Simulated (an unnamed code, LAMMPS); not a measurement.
# Gaps and forces of glassy Ga2O3 (115 atoms) up the ladder of functionals, part 3 of 4

Wanted: a ladder of functionals for glassy Ga2O3 (115 atoms) at one geometry.

unnamed code; Kohn-Sham DFT, PBE, PAW (set soft_2), plane waves.

The cell: 46 Ga and 69 O. The quench rate of 100 K/ps far exceeds what a furnace or splat quench reaches. The network of bonds at the start is that of the classical potential that made the cell. Only the Γ point is sampled, in a cell whose shortest periodic width is 11 Å.

So far. Step 5 (Functional r2SCAN (500 eV)): Forces differ from the reference by 93 meV/Å r.m.s., 15 % of their size; the pressure by -7.7 GPa and the gap by +0.53 eV. Step 6 (Functional LDA): Forces differ from the reference by 120 meV/Å r.m.s., 20 % of their size; the pressure by -11 GPa and the gap by -0.084 eV.

### 7. Functional PBE0

PBE0 mixes in a quarter of exact exchange at all ranges.

This step: Kohn-Sham DFT, PBE0, PAW (set soft_2), plane waves (unnamed code).

The input, input.yaml:

```yaml
crystal:
  lattice:
    - [11.0541, 0.0, 0.0]
    - [0.0, 11.0541, 0.0]
    - [0.0, 0.0, 11.0541]
  atoms:
    [... the 115 atom lines of step 3 ...]
kpoints:
  mp_grid: { grid: [1, 1, 1] }
hamiltonian:
  xc: pbe0
scf:
  occupations: { method: fixed }
output:
  forces: true
  stress: true
  populations: true
  dos:
    method: { smearing: { sigma: 0.08 } }
    de: 0.1
    projected: { site_lists: { Ga: [Ga], O: [O] } }
  eigenvalues: true
```

The run is started by

```
dft run input.yaml --threads 6 --pin off --max-ram 102400MiB --backend cuda --events-out ev --progress --plain --runs-dir out
```

Numbers of over 12 decimals in the logs are rounded to 6 here.

The log of the run:

```text
[...]
GPU FFT provider: cuFFT
GPU libraries: cuBLAS 13.8.2, cuFFT 12.4.0, cuSOLVER 12.3.4
Crystal: 115 atoms, lattice volume = 1350.735 Å³
Basis set: ecut = 420 eV, 26529 PW (Γ), exchange–correlation on 150×150×150 points (8 copies of the dense FFT grid, shifted against one another)
Bands: 621, of which v1, the nominal top of the filled ones, is band 506 counted from 1 (505 counted from 0)
Symmetry: 1 space group operations
[...]
k-points: 1
[...]
GPU buffer pool allocated for 421875 grid points (all kernels)
[...]
SCF iter   1: F=—  HF=-213181.791798 eV  |F-HF|=—  |Δ(HF+E_count)|=         —  Δρ=2.75e-3  dr2=1.02e-1  ethr=1.77e-3  ⟨swp⟩=10.0  Hψ=2813  notcnv=0
[...]
SCF iter   6: F=—  HF=-213181.804074 eV  |F-HF|=—  |Δ(HF+E_count)|=   8.61e-5  Δρ=7.54e-5  dr2=4.58e-5  ethr=4.01e-8  ⟨swp⟩=3.0  Hψ=1516  notcnv=0
SCF iter   7: F=-213181.804102 eV  HF=-213181.804107 eV  |F-HF|=4.64e-6  |Δ(HF+E_count)|=   3.30e-5  Δρ=4.18e-5  dr2=1.83e-5  ethr=4.53e-9  ⟨swp⟩=3.0  Hψ=1757  notcnv=0
SCF 1 stopped early in 7 iterations: F = -213181.804102 eV  dr2 = 1.83e-5
[...]
GPU FFT provider: cuFFT
GPU libraries: cuBLAS 13.8.2, cuFFT 12.4.0, cuSOLVER 12.3.4
[...]
GPU buffer pool allocated for 421875 grid points (all kernels)
[...]
Exchange kernel: α = 0.2500, full range, Wigner–Seitz truncation, v(0) = 4187.8359 eV·Å³, q-mesh 1×1×1, nearest image of the exchange supercell L = 11.05 Å, pair-density grid 54×54×54, without the augmentation charges, whose exchange is taken in its separable form (sized by the pseudopotential files, [...]
Frozen-core exchange: fock
SCF iter   1: F=—  HF=-213195.150634 eV  |F-HF|=—  |Δ(HF+E_count)|=         —  Δρ=1.67e-2  dr2=1.95e0  ethr=1.81e-8  ⟨swp⟩=12.0  Hψ=4940  notcnv=0  reapply=1
[...]
SCF iter   8: F=—  HF=-213195.243682 eV  |F-HF|=—  |Δ(HF+E_count)|=   1.25e-3  Δρ=1.94e-4  dr2=5.31e-4  ethr=1.22e-8  ⟨swp⟩=5.0  Hψ=1818  notcnv=0
SCF iter   9: F=-213195.243550 eV  HF=-213195.243556 eV  |F-HF|=6.47e-6  |Δ(HF+E_count)|=   1.26e-4  Δρ=2.57e-5  dr2=4.79e-5  ethr=1.22e-8  ⟨swp⟩=4.0  Hψ=1680  notcnv=0
SCF 2 stopped early in 9 iterations: F = -213195.243550 eV  dr2 = 4.79e-5
[...]
hybrid outer 1: dexx = +9.381e-1 eV, tail = 1.59e-3 eV
GPU FFT provider: cuFFT
GPU libraries: cuBLAS 13.8.2, cuFFT 12.4.0, cuSOLVER 12.3.4
GPU buffer pool allocated for 421875 grid points (all kernels)
[...]
Frozen-core exchange: fock
SCF iter   1: F=—  HF=-213195.225457 eV  |F-HF|=—  |Δ(HF+E_count)|=         —  Δρ=5.84e-5  dr2=4.77e-5  ethr=7.87e-7  ⟨swp⟩=4.0  Hψ=1562  notcnv=0
[...]
SCF iter   6: F=—  HF=-213195.225528 eV  |F-HF|=—  |Δ(HF+E_count)|=   6.93e-9  Δρ=1.70e-6  dr2=4.03e-8  ethr=5.78e-12  ⟨swp⟩=5.0  Hψ=1645  notcnv=0  defer=12
SCF iter   7: F=-213195.225528 eV  HF=-213195.225528 eV  |F-HF|=4.80e-9  |Δ(HF+E_count)|=   1.09e-8  Δρ=6.45e-7  dr2=5.92e-9  ethr=3.69e-12  ⟨swp⟩=12.0  Hψ=1674  notcnv=0  reapply=1
SCF 3 converged in 7 iterations: F = -213195.225528 eV  dr2 = 5.92e-9
[...]
GPU FFT provider: cuFFT
GPU libraries: cuBLAS 13.8.2, cuFFT 12.4.0, cuSOLVER 12.3.4
GPU buffer pool allocated for 421875 grid points (all kernels)
[...]
Frozen-core exchange: fock
SCF iter   1: F=—  HF=-213195.225519 eV  |F-HF|=—  |Δ(HF+E_count)|=         —  Δρ=1.90e-6  dr2=4.20e-8  ethr=3.09e-10  ⟨swp⟩=9.0  Hψ=2444  notcnv=0  reapply=1
SCF iter   2: F=-213195.225519 eV  HF=-213195.225519 eV  |F-HF|=5.59e-9  |Δ(HF+E_count)|=   3.59e-8  Δρ=1.16e-6  dr2=9.39e-9  ethr=3.71e-12 (applied; sched 3.47e-12)  ⟨swp⟩=10.0  Hψ=1838  notcnv=0
SCF 4 converged in 2 iterations: F = -213195.225519 eV  dr2 = 9.39e-9
[...]
Free energy (F): -213195.225519 eV
Frozen-core exchange: fock
[...]
Internal energy: -213195.225519 eV  (E = F + TS)
E sigma→0 (E₀):  -213195.225519 eV
Fermi energy:    5.533639 eV
[...]
Σ components = -213195.225519   (vs F -213195.225519, Δ=0.00e0)
--- Forces (eV/Å), atoms counted from 1 ---
  atom   1  Ga     0.61603010     1.99154181     0.45183595
  atom   2  Ga    -0.39572161    -0.63650411     0.37433294
  atom   3  Ga    -0.49224368    -1.02639526     0.04268218
  atom   4  Ga    -1.00823757     1.45979434    -0.50026287
[...]
atom 115  O      0.76911404    -0.50047152     0.41606022
  max |Σ_I F_I| component: 5.50e-5 eV/Å
--- Stress (GPa, compression-positive) ---
      -20.931233       2.241328       1.172446
        2.241328     -19.961701      -0.070644
        1.172446      -0.070644     -20.684932
  P = ⅓ Tr σ = -20.5260 GPa (-205.260 kbar)
--- Band table (eV) ---
[...]
--- Löwdin populations: 115 sites ---
  site symbol       q [e]
     0     Ga     11.9016
     1     Ga     11.8716
     2     Ga     11.9028
[...]
114      O      6.6897
  spilling = 0.003326 (of n_electrons = 1012.000000)
```

Elapsed: 66 s, on 1 × NVIDIA H100 80GB HBM3 with 6 threads of AMD EPYC 7R13 (Zen 3), shared host; peak memory 5.8 GiB.

That memory is the host's; the program planned up to 5.9 GiB on the GPU.

Forces differ from the reference by 129 meV/Å r.m.s., 21 % of their size; the pressure by -8.3 GPa and the gap by +2.3 eV. It took 66 s and 25 cycles; the reference's time can't be set against it, since the two runs asked for unlike analyses.

### 8. Functional PBEsol

PBEsol restores the gradient expansion of exchange for slowly varying densities and usually gives shorter bonds in solids than PBE.

This step: Kohn-Sham DFT, PBEsol, PAW (set soft_2), plane waves (unnamed code).

Edit input.yaml of step 7 so:

```diff
@@ -10,3 +10,3 @@
 hamiltonian:
-  xc: pbe0
+  xc: pbesol
 scf:
```

The log of the run:

```text
[...]
GPU FFT provider: cuFFT
GPU libraries: cuBLAS 13.8.2, cuFFT 12.4.0, cuSOLVER 12.3.4
Crystal: 115 atoms, lattice volume = 1350.735 Å³
Basis set: ecut = 420 eV, 26529 PW (Γ), exchange–correlation on 150×150×150 points (8 copies of the dense FFT grid, shifted against one another)
Bands: 621, of which v1, the nominal top of the filled ones, is band 506 counted from 1 (505 counted from 0)
Symmetry: 1 space group operations
[...]
k-points: 1
[...]
GPU buffer pool allocated for 421875 grid points (all kernels)
[...]
SCF iter   1: F=—  HF=-210897.630436 eV  |F-HF|=—  |Δ(HF+E_count)|=         —  Δρ=1.63e-2  dr2=2.85e0  ethr=1.77e-3  ⟨swp⟩=5.0  Hψ=1805  notcnv=0  defer=112
[...]
SCF iter  10: F=—  HF=-210896.873332 eV  |F-HF|=—  |Δ(HF+E_count)|=   6.96e-8  Δρ=6.03e-6  dr2=4.92e-7  ethr=1.19e-10  ⟨swp⟩=2.0  Hψ=1016  notcnv=0  defer=108
SCF iter  11: F=-210896.873332 eV  HF=-210896.873332 eV  |F-HF|=1.80e-8  |Δ(HF+E_count)|=   3.06e-8  Δρ=2.51e-6  dr2=9.62e-8  ethr=9.88e-12  ⟨swp⟩=10.0  Hψ=3064  notcnv=0
SCF 1 converged in 11 iterations: F = -210896.873332 eV  dr2 = 9.62e-8
[...]
SCF converged after 11 iterations
Free energy (F): -210896.873332 eV
[...]
Internal energy: -210896.873332 eV  (E = F + TS)
E sigma→0 (E₀):  -210896.873332 eV
Fermi energy:    6.929077 eV
[...]
Σ components = -210896.873332   (vs F -210896.873332, Δ=0.00e0)
--- Forces (eV/Å), atoms counted from 1 ---
  atom   1  Ga     0.48903208     1.92837717     0.27508656
  atom   2  Ga    -0.41610407    -0.50402209     0.28249860
  atom   3  Ga    -0.52704827    -0.85073498    -0.00585803
  atom   4  Ga    -0.88257579     1.42080752    -0.45167788
[...]
atom 115  O      0.62616148    -0.41698808     0.30505899
  max |Σ_I F_I| component: 2.91e-5 eV/Å
--- Stress (GPa, compression-positive) ---
      -18.157438       1.937843       1.057603
        1.937843     -17.508387      -0.117058
        1.057603      -0.117058     -18.071449
  P = ⅓ Tr σ = -17.9124 GPa (-179.124 kbar)
--- Band table (eV) ---
[...]
--- Löwdin populations: 115 sites ---
  site symbol       q [e]
     0     Ga     12.0234
     1     Ga     12.0020
     2     Ga     12.0258
[...]
114      O      6.6067
  spilling = 0.003058 (of n_electrons = 1012.000000)
```

Wall time 5 s (1 × NVIDIA H100 80GB HBM3 with 6 threads); peak memory 1.1 GiB; 6.4 s of CPU time.

That memory is the host's; the program planned up to 4.9 GiB on the GPU.

Forces differ from the reference by 53 meV/Å r.m.s., 8.8 % of their size; the pressure by -5.6 GPa and the gap by -0.058 eV.

### 9. Functional B3LYP

B3LYP mixes in a fifth of exact exchange at all ranges, with LYP correlation.

This step: Kohn-Sham DFT, B3LYP, PAW (set soft_2), plane waves (unnamed code).

Edit input.yaml of step 8 so:

```diff
@@ -10,3 +10,3 @@
 hamiltonian:
-  xc: pbesol
+  xc: b3lyp
 scf:
```

The log of the run:

```text
[...]
GPU FFT provider: cuFFT
GPU libraries: cuBLAS 13.8.2, cuFFT 12.4.0, cuSOLVER 12.3.4
Crystal: 115 atoms, lattice volume = 1350.735 Å³
Basis set: ecut = 420 eV, 26529 PW (Γ), exchange–correlation on 150×150×150 points (8 copies of the dense FFT grid, shifted against one another)
Bands: 621, of which v1, the nominal top of the filled ones, is band 506 counted from 1 (505 counted from 0)
Symmetry: 1 space group operations
[...]
k-points: 1
[...]
GPU buffer pool allocated for 421875 grid points (all kernels)
[...]
SCF iter   1: F=—  HF=-213677.831038 eV  |F-HF|=—  |Δ(HF+E_count)|=         —  Δρ=1.60e-2  dr2=2.44e0  ethr=1.77e-3  ⟨swp⟩=9.0  Hψ=2797  notcnv=0
[...]
SCF iter   7: F=—  HF=-213677.178141 eV  |F-HF|=—  |Δ(HF+E_count)|=   9.30e-6  Δρ=7.71e-5  dr2=3.79e-5  ethr=3.63e-8  ⟨swp⟩=3.0  Hψ=1409  notcnv=0
SCF iter   8: F=-213677.178160 eV  HF=-213677.178176 eV  |F-HF|=1.56e-5  |Δ(HF+E_count)|=   3.46e-5  Δρ=4.51e-5  dr2=2.53e-5  ethr=3.74e-9  ⟨swp⟩=3.0  Hψ=1704  notcnv=0
SCF 1 stopped early in 8 iterations: F = -213677.178160 eV  dr2 = 2.53e-5
[...]
GPU FFT provider: cuFFT
GPU libraries: cuBLAS 13.8.2, cuFFT 12.4.0, cuSOLVER 12.3.4
[...]
GPU buffer pool allocated for 421875 grid points (all kernels)
[...]
Frozen-core exchange: fock
SCF iter   1: F=—  HF=-213721.111768 eV  |F-HF|=—  |Δ(HF+E_count)|=         —  Δρ=1.42e-2  dr2=1.50e0  ethr=2.50e-8  ⟨swp⟩=12.0  Hψ=4907  notcnv=0  reapply=1
[...]
SCF iter   7: F=—  HF=-213721.023307 eV  |F-HF|=—  |Δ(HF+E_count)|=   9.62e-4  Δρ=1.65e-4  dr2=3.79e-4  ethr=2.50e-8  ⟨swp⟩=4.0  Hψ=2146  notcnv=0
SCF iter   8: F=-213721.023233 eV  HF=-213721.023241 eV  |F-HF|=7.95e-6  |Δ(HF+E_count)|=   6.68e-5  Δρ=4.85e-5  dr2=6.30e-5  ethr=2.50e-8  ⟨swp⟩=3.0  Hψ=1475  notcnv=0
SCF 2 stopped early in 8 iterations: F = -213721.023233 eV  dr2 = 6.30e-5
[...]
hybrid outer 1: dexx = +4.965e-1 eV, tail = 8.10e-4 eV
GPU FFT provider: cuFFT
GPU libraries: cuBLAS 13.8.2, cuFFT 12.4.0, cuSOLVER 12.3.4
GPU buffer pool allocated for 421875 grid points (all kernels)
[...]
Frozen-core exchange: fock
SCF iter   1: F=—  HF=-213721.014626 eV  |F-HF|=—  |Δ(HF+E_count)|=         —  Δρ=9.96e-5  dr2=1.56e-4  ethr=4.00e-7  ⟨swp⟩=4.0  Hψ=1494  notcnv=0
[...]
SCF iter   6: F=—  HF=-213721.014631 eV  |F-HF|=—  |Δ(HF+E_count)|=   2.49e-8  Δρ=1.74e-6  dr2=5.32e-8  ethr=1.32e-11  ⟨swp⟩=4.0  Hψ=1601  notcnv=0
SCF iter   7: F=-213721.014631 eV  HF=-213721.014631 eV  |F-HF|=8.44e-10  |Δ(HF+E_count)|=   9.63e-9  Δρ=4.13e-7  dr2=4.51e-9  ethr=5.68e-12 (applied; sched 3.92e-12)  ⟨swp⟩=3.0  Hψ=1409  notcnv=0
SCF 3 converged in 7 iterations: F = -213721.014631 eV  dr2 = 4.51e-9
[...]
GPU FFT provider: cuFFT
GPU libraries: cuBLAS 13.8.2, cuFFT 12.4.0, cuSOLVER 12.3.4
GPU buffer pool allocated for 421875 grid points (all kernels)
[...]
Frozen-core exchange: fock
SCF iter   1: F=—  HF=-213721.014629 eV  |F-HF|=—  |Δ(HF+E_count)|=         —  Δρ=1.30e-6  dr2=2.12e-8  ethr=8.22e-11  ⟨swp⟩=9.0  Hψ=2414  notcnv=0  reapply=1
[...]
SCF iter   2: F=-213721.014629 eV  HF=-213721.014629 eV  |F-HF|=2.01e-9  |Δ(HF+E_count)|=   4.69e-9  Δρ=5.18e-7  dr2=3.98e-9  ethr=3.32e-12 (applied; sched 1.63e-12)  ⟨swp⟩=4.0  Hψ=1448  notcnv=0
SCF 4 converged in 2 iterations: F = -213721.014629 eV  dr2 = 3.98e-9
[...]
Free energy (F): -213721.014629 eV
Frozen-core exchange: fock
[...]
Internal energy: -213721.014629 eV  (E = F + TS)
E sigma→0 (E₀):  -213721.014629 eV
Fermi energy:    5.928647 eV
[...]
Σ components = -213721.014629   (vs F -213721.014629, Δ=0.00e0)
--- Forces (eV/Å), atoms counted from 1 ---
  atom   1  Ga     0.57527799     2.01491528     0.40012802
  atom   2  Ga    -0.44017429    -0.55060016     0.29777651
  atom   3  Ga    -0.50899979    -1.00726349    -0.07784504
  atom   4  Ga    -0.93101327     1.45058800    -0.52928411
[...]
atom 115  O      0.78306382    -0.53666589     0.42119087
  max |Σ_I F_I| component: 6.79e-5 eV/Å
--- Stress (GPa, compression-positive) ---
      -16.166797       2.159857       1.155553
        2.159857     -15.316370      -0.009905
        1.155553      -0.009905     -15.955928
  P = ⅓ Tr σ = -15.8130 GPa (-158.130 kbar)
--- Band table (eV) ---
[...]
--- Löwdin populations: 115 sites ---
  site symbol       q [e]
     0     Ga     11.9060
     1     Ga     11.8846
     2     Ga     11.9105
[...]
114      O      6.6875
  spilling = 0.003131 (of n_electrons = 1012.000000)
```

It took 64 s on 1 × NVIDIA H100 80GB HBM3 with 6 threads; peak memory 5.8 GiB; 4.7 min of CPU time.

That memory is the host's; the program planned up to 5.9 GiB on the GPU.

Forces differ from the reference by 111 meV/Å r.m.s., 18 % of their size; the pressure by -3.5 GPa and the gap by +1.8 eV. It took 64 s and 25 cycles; the reference's time can't be set against it, since the two runs asked for unlike analyses.

### 10. Changed: accuracy = "medium"

Changed here: accuracy = "medium".

This step: Kohn-Sham DFT, PBE, PAW (set soft_2), plane waves (unnamed code).

Edit input.yaml of step 9 so:

```diff
@@ -10,3 +10,3 @@
 hamiltonian:
-  xc: b3lyp
+  xc: pbe
 scf:
@@ -22 +22,2 @@
   eigenvalues: true
+accuracy: medium
```

The log of the run:

```text
[...]
GPU FFT provider: cuFFT
GPU libraries: cuBLAS 13.8.2, cuFFT 12.4.0, cuSOLVER 12.3.4
Crystal: 115 atoms, lattice volume = 1350.735 Å³
Basis set: ecut = 420 eV, 26529 PW (Γ), exchange–correlation on 150×150×150 points (8 copies of the dense FFT grid, shifted against one another)
Bands: 621, of which v1, the nominal top of the filled ones, is band 506 counted from 1 (505 counted from 0)
Symmetry: 1 space group operations
[...]
k-points: 1
[...]
GPU buffer pool allocated for 421875 grid points (all kernels)
[...]
SCF iter   1: F=—  HF=-213181.609341 eV  |F-HF|=—  |Δ(HF+E_count)|=         —  Δρ=2.71e-3  dr2=1.02e-1  ethr=1.77e-3  ⟨swp⟩=5.0  Hψ=1796  notcnv=0  defer=112
[...]
SCF iter   9: F=—  HF=-213181.611745 eV  |F-HF|=—  |Δ(HF+E_count)|=   4.33e-7  Δρ=4.84e-6  dr2=3.51e-7  ethr=2.15e-10  ⟨swp⟩=2.0  Hψ=976  notcnv=0  defer=108
SCF iter  10: F=-213181.611746 eV  HF=-213181.611746 eV  |F-HF|=2.08e-8  |Δ(HF+E_count)|=   1.57e-7  Δρ=1.97e-6  dr2=5.76e-8  ethr=9.88e-12  ⟨swp⟩=12.0  Hψ=2910  notcnv=0
SCF 1 converged in 10 iterations: F = -213181.611746 eV  dr2 = 5.76e-8
[...]
SCF converged after 10 iterations
Free energy (F): -213181.611746 eV
[...]
Internal energy: -213181.611746 eV  (E = F + TS)
E sigma→0 (E₀):  -213181.611746 eV
Fermi energy:    7.077129 eV
[...]
Σ components = -213181.611746   (vs F -213181.611746, Δ=0.00e0)
--- Forces (eV/Å), atoms counted from 1 ---
  atom   1  Ga     0.42007852     1.96652409     0.14720096
  atom   2  Ga    -0.47420246    -0.42810442     0.20556860
  atom   3  Ga    -0.58403774    -0.83178161    -0.07600459
  atom   4  Ga    -0.81329252     1.47618093    -0.49973009
[...]
atom 115  O      0.60287428    -0.45027300     0.34440942
  max |Σ_I F_I| component: 3.82e-5 eV/Å
--- Stress (GPa, compression-positive) ---
      -12.405818       1.835472       1.044433
        1.835472     -11.966755      -0.099746
        1.044433      -0.099746     -12.445010
  P = ⅓ Tr σ = -12.2725 GPa (-122.725 kbar)
--- Band table (eV) ---
[...]
--- Löwdin populations: 115 sites ---
  site symbol       q [e]
     0     Ga     11.9933
     1     Ga     11.9750
     2     Ga     11.9972
[...]
114      O      6.6280
  spilling = 0.002973 (of n_electrons = 1012.000000)
```

Run time: 3 s. Hardware: 1 × NVIDIA H100 80GB HBM3 with 6 threads; peak memory 1.2 GiB.

That memory is the host's; the program planned up to 4.9 GiB on the GPU.

Forces differ from the reference by 0 meV/Å r.m.s., 1.0e-4 % of their size. The change had no effect here: energy, forces and cycles are those of the reference.

### 11. The ladder side by side

Each row is set against the plane-wave reference (Kohn-Sham DFT, PBE, PAW (set soft_2), plane waves; r.m.s. force component 0.601 eV/Å). Energies are set beside the reference only for runs with its functional, potentials and electron count. Times are for 1 × NVIDIA H100 80GB HBM3 with 6 threads of AMD EPYC 7R13 (Zen 3), shared host. The reference's time includes grids, which some other runs skip.

| run | Δ force, r.m.s. (meV/Å) | share of r.m.s. force (%) | Δ energy (meV/atom) | Δ pressure (GPa) | Δ gap (eV) | cycles | time | host memory (GiB) | planned on the GPU (GiB) |
| --- | --- | --- | --- | --- | --- | --- | --- | --- | --- |
| reference | - | - | - | - | - | 10 | 4.2 s | 1.2 | 4.9 |
| functional HSE06 | 128 | 21.3 | - | -8.05 | 1.54 | 24 | 60 s | 5.7 | 5.9 |
| functional r2SCAN (500 eV) | 92.6 | 15.4 | - | -7.71 | 0.532 | 10 | 4.9 s | 1.4 | 5.6 |
| functional LDA | 120 | 19.9 | - | -10.7 | -0.084 | 11 | 3.3 s | 1.1 | 4.9 |
| functional PBE0 | 129 | 21.5 | - | -8.25 | 2.26 | 25 | 66 s | 5.8 | 5.9 |
| functional PBEsol | 52.7 | 8.77 | - | -5.64 | -0.0582 | 11 | 5 s | 1.1 | 4.9 |
| functional B3LYP | 111 | 18.5 | - | -3.54 | 1.83 | 25 | 64 s | 5.8 | 5.9 |
| accuracy = "medium" | 0 | 1.0e-4 | 0 | 0 | 0 | 10 | 3 s | 1.2 | 4.9 |

(Continued in part 4 of 4.)

[Logs are printed without paths, hosts, clocks, repeated set-up lines and the standing remarks that a program may print on its own settings, such as how far it seeks lower states.]

[Hosts, paths, dates, database ids (printed as entryN), source tags and the programs' standing remarks are cut or masked in the printed files.]
